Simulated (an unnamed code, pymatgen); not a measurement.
# An unknown phase: cell and symmetry from its lines

Radiation: neutrons of λ = 1 Å. One phase. Its formula is SrAl4Si2Rh.

The pattern is calculated, not measured: kinematic powder neutron diffraction, constant wavelength, bound coherent scattering lengths of natural elements, Lorentz factor 1/(sin² θ cos θ), nuclear scattering alone (pymatgen; no thermal factor). Listed are lines of intensity 1 or more between 1° and 40°, the first 20.

2θ in degrees (relative intensity): 13.642 (6.8), 13.856 (2.6), 15.309 (8.0), 19.338 (8.8), 19.492 (71), 20.560 (50), 20.848 (3.7), 23.868 (66), 24.999 (15), 27.481 (100), 28.585 (62), 30.801 (2.8), 30.900 (2.2), 31.197 (52), 31.606 (3.9), 33.917 (49), 34.190 (18), 34.746 (5.7), 35.102 (1.2), 37.488 (14)

Q: What are the crystal system, the lattice parameters and the possible space groups?

The lines index on tetragonal axes, where 1/d² = (h² + k²)/a² + l²/c². Least squares over the listed lines gives 1/a² = 0.056420 and 1/c² = 0.014550 Å⁻².

```
2θ (°)  1/d² obs  hkl  1/d² calc
13.642   0.05642  100    0.05642
13.856   0.05820  002    0.05820
15.309   0.07097  101    0.07097
19.338   0.11284  110    0.11284
19.492   0.11462  102    0.11462
20.560   0.12739  111    0.12739
20.848   0.13094  003    0.13095
23.868   0.17104  112    0.17104
24.999   0.18737  103    0.18737
27.481   0.22567  200    0.22568
28.585   0.24378  113    0.24379
30.801   0.28210  210    0.28210
30.900   0.28387  202    0.28388
31.197   0.28922  104    0.28922
31.606   0.29666  211    0.29665
33.917   0.34031  212    0.34030
34.190   0.34564  114    0.34564
34.746   0.35663  203    0.35663
35.102   0.36374  005    0.36374
37.488   0.41304  213    0.41305
```

Cell: a = 4.2100 Å, c = 8.2903 Å; volume 146.9 Å³.

In the true structure no condition holds for general hkl: the lattice is primitive. The space group sets no further condition on zones or rows. Absences alone leave P4, P-4, P4/m, P422, P4mm, P-42m, P-4m2 and P4/mmm; intensities must choose among them.

In the model, 1 formula unit of SrAl4Si2Rh fills the cell, 18.4 Å³ a site, density 4.01 g/cm³.

Structure used (SrAl₄Si₂Rh, P4/mmm (no. 123)):

| site | atom | x | y | z |
| --- | --- | --- | --- | --- |
| 1a | Rh | 0 | 0 | 0 |
| 1b | Sr | 0 | 0 | 1/2 |
| 2h | Si | 1/2 | 1/2 | 0.6448 |
| 4i | Al | 1/2 | 0 | 0.8343 |

The structure is made up (other elements in a known structure type) and was relaxed with DFT (r2SCAN) in that symmetry; it need not be stable.

Measured cost of the runs behind these results (SrAl4Si2Rh), all on 4 threads of Arm Neoverse V2, shared host:

| program | run | level | atoms | k-mesh | cutoff | wall time |
| --- | --- | --- | --- | --- | --- | --- |
| pymatgen | neutron powder pattern | – | – | – | – | 1.6 s |
| unnamed code | cell relaxation | r2SCAN | 8 | 6×6×3 | 500 eV | 19 s |

[Logs are printed without paths, hosts, clocks, repeated set-up lines and the standing remarks that a program may print on its own settings, such as how far it seeks lower states.]

[A formula made up here can match a known compound.]
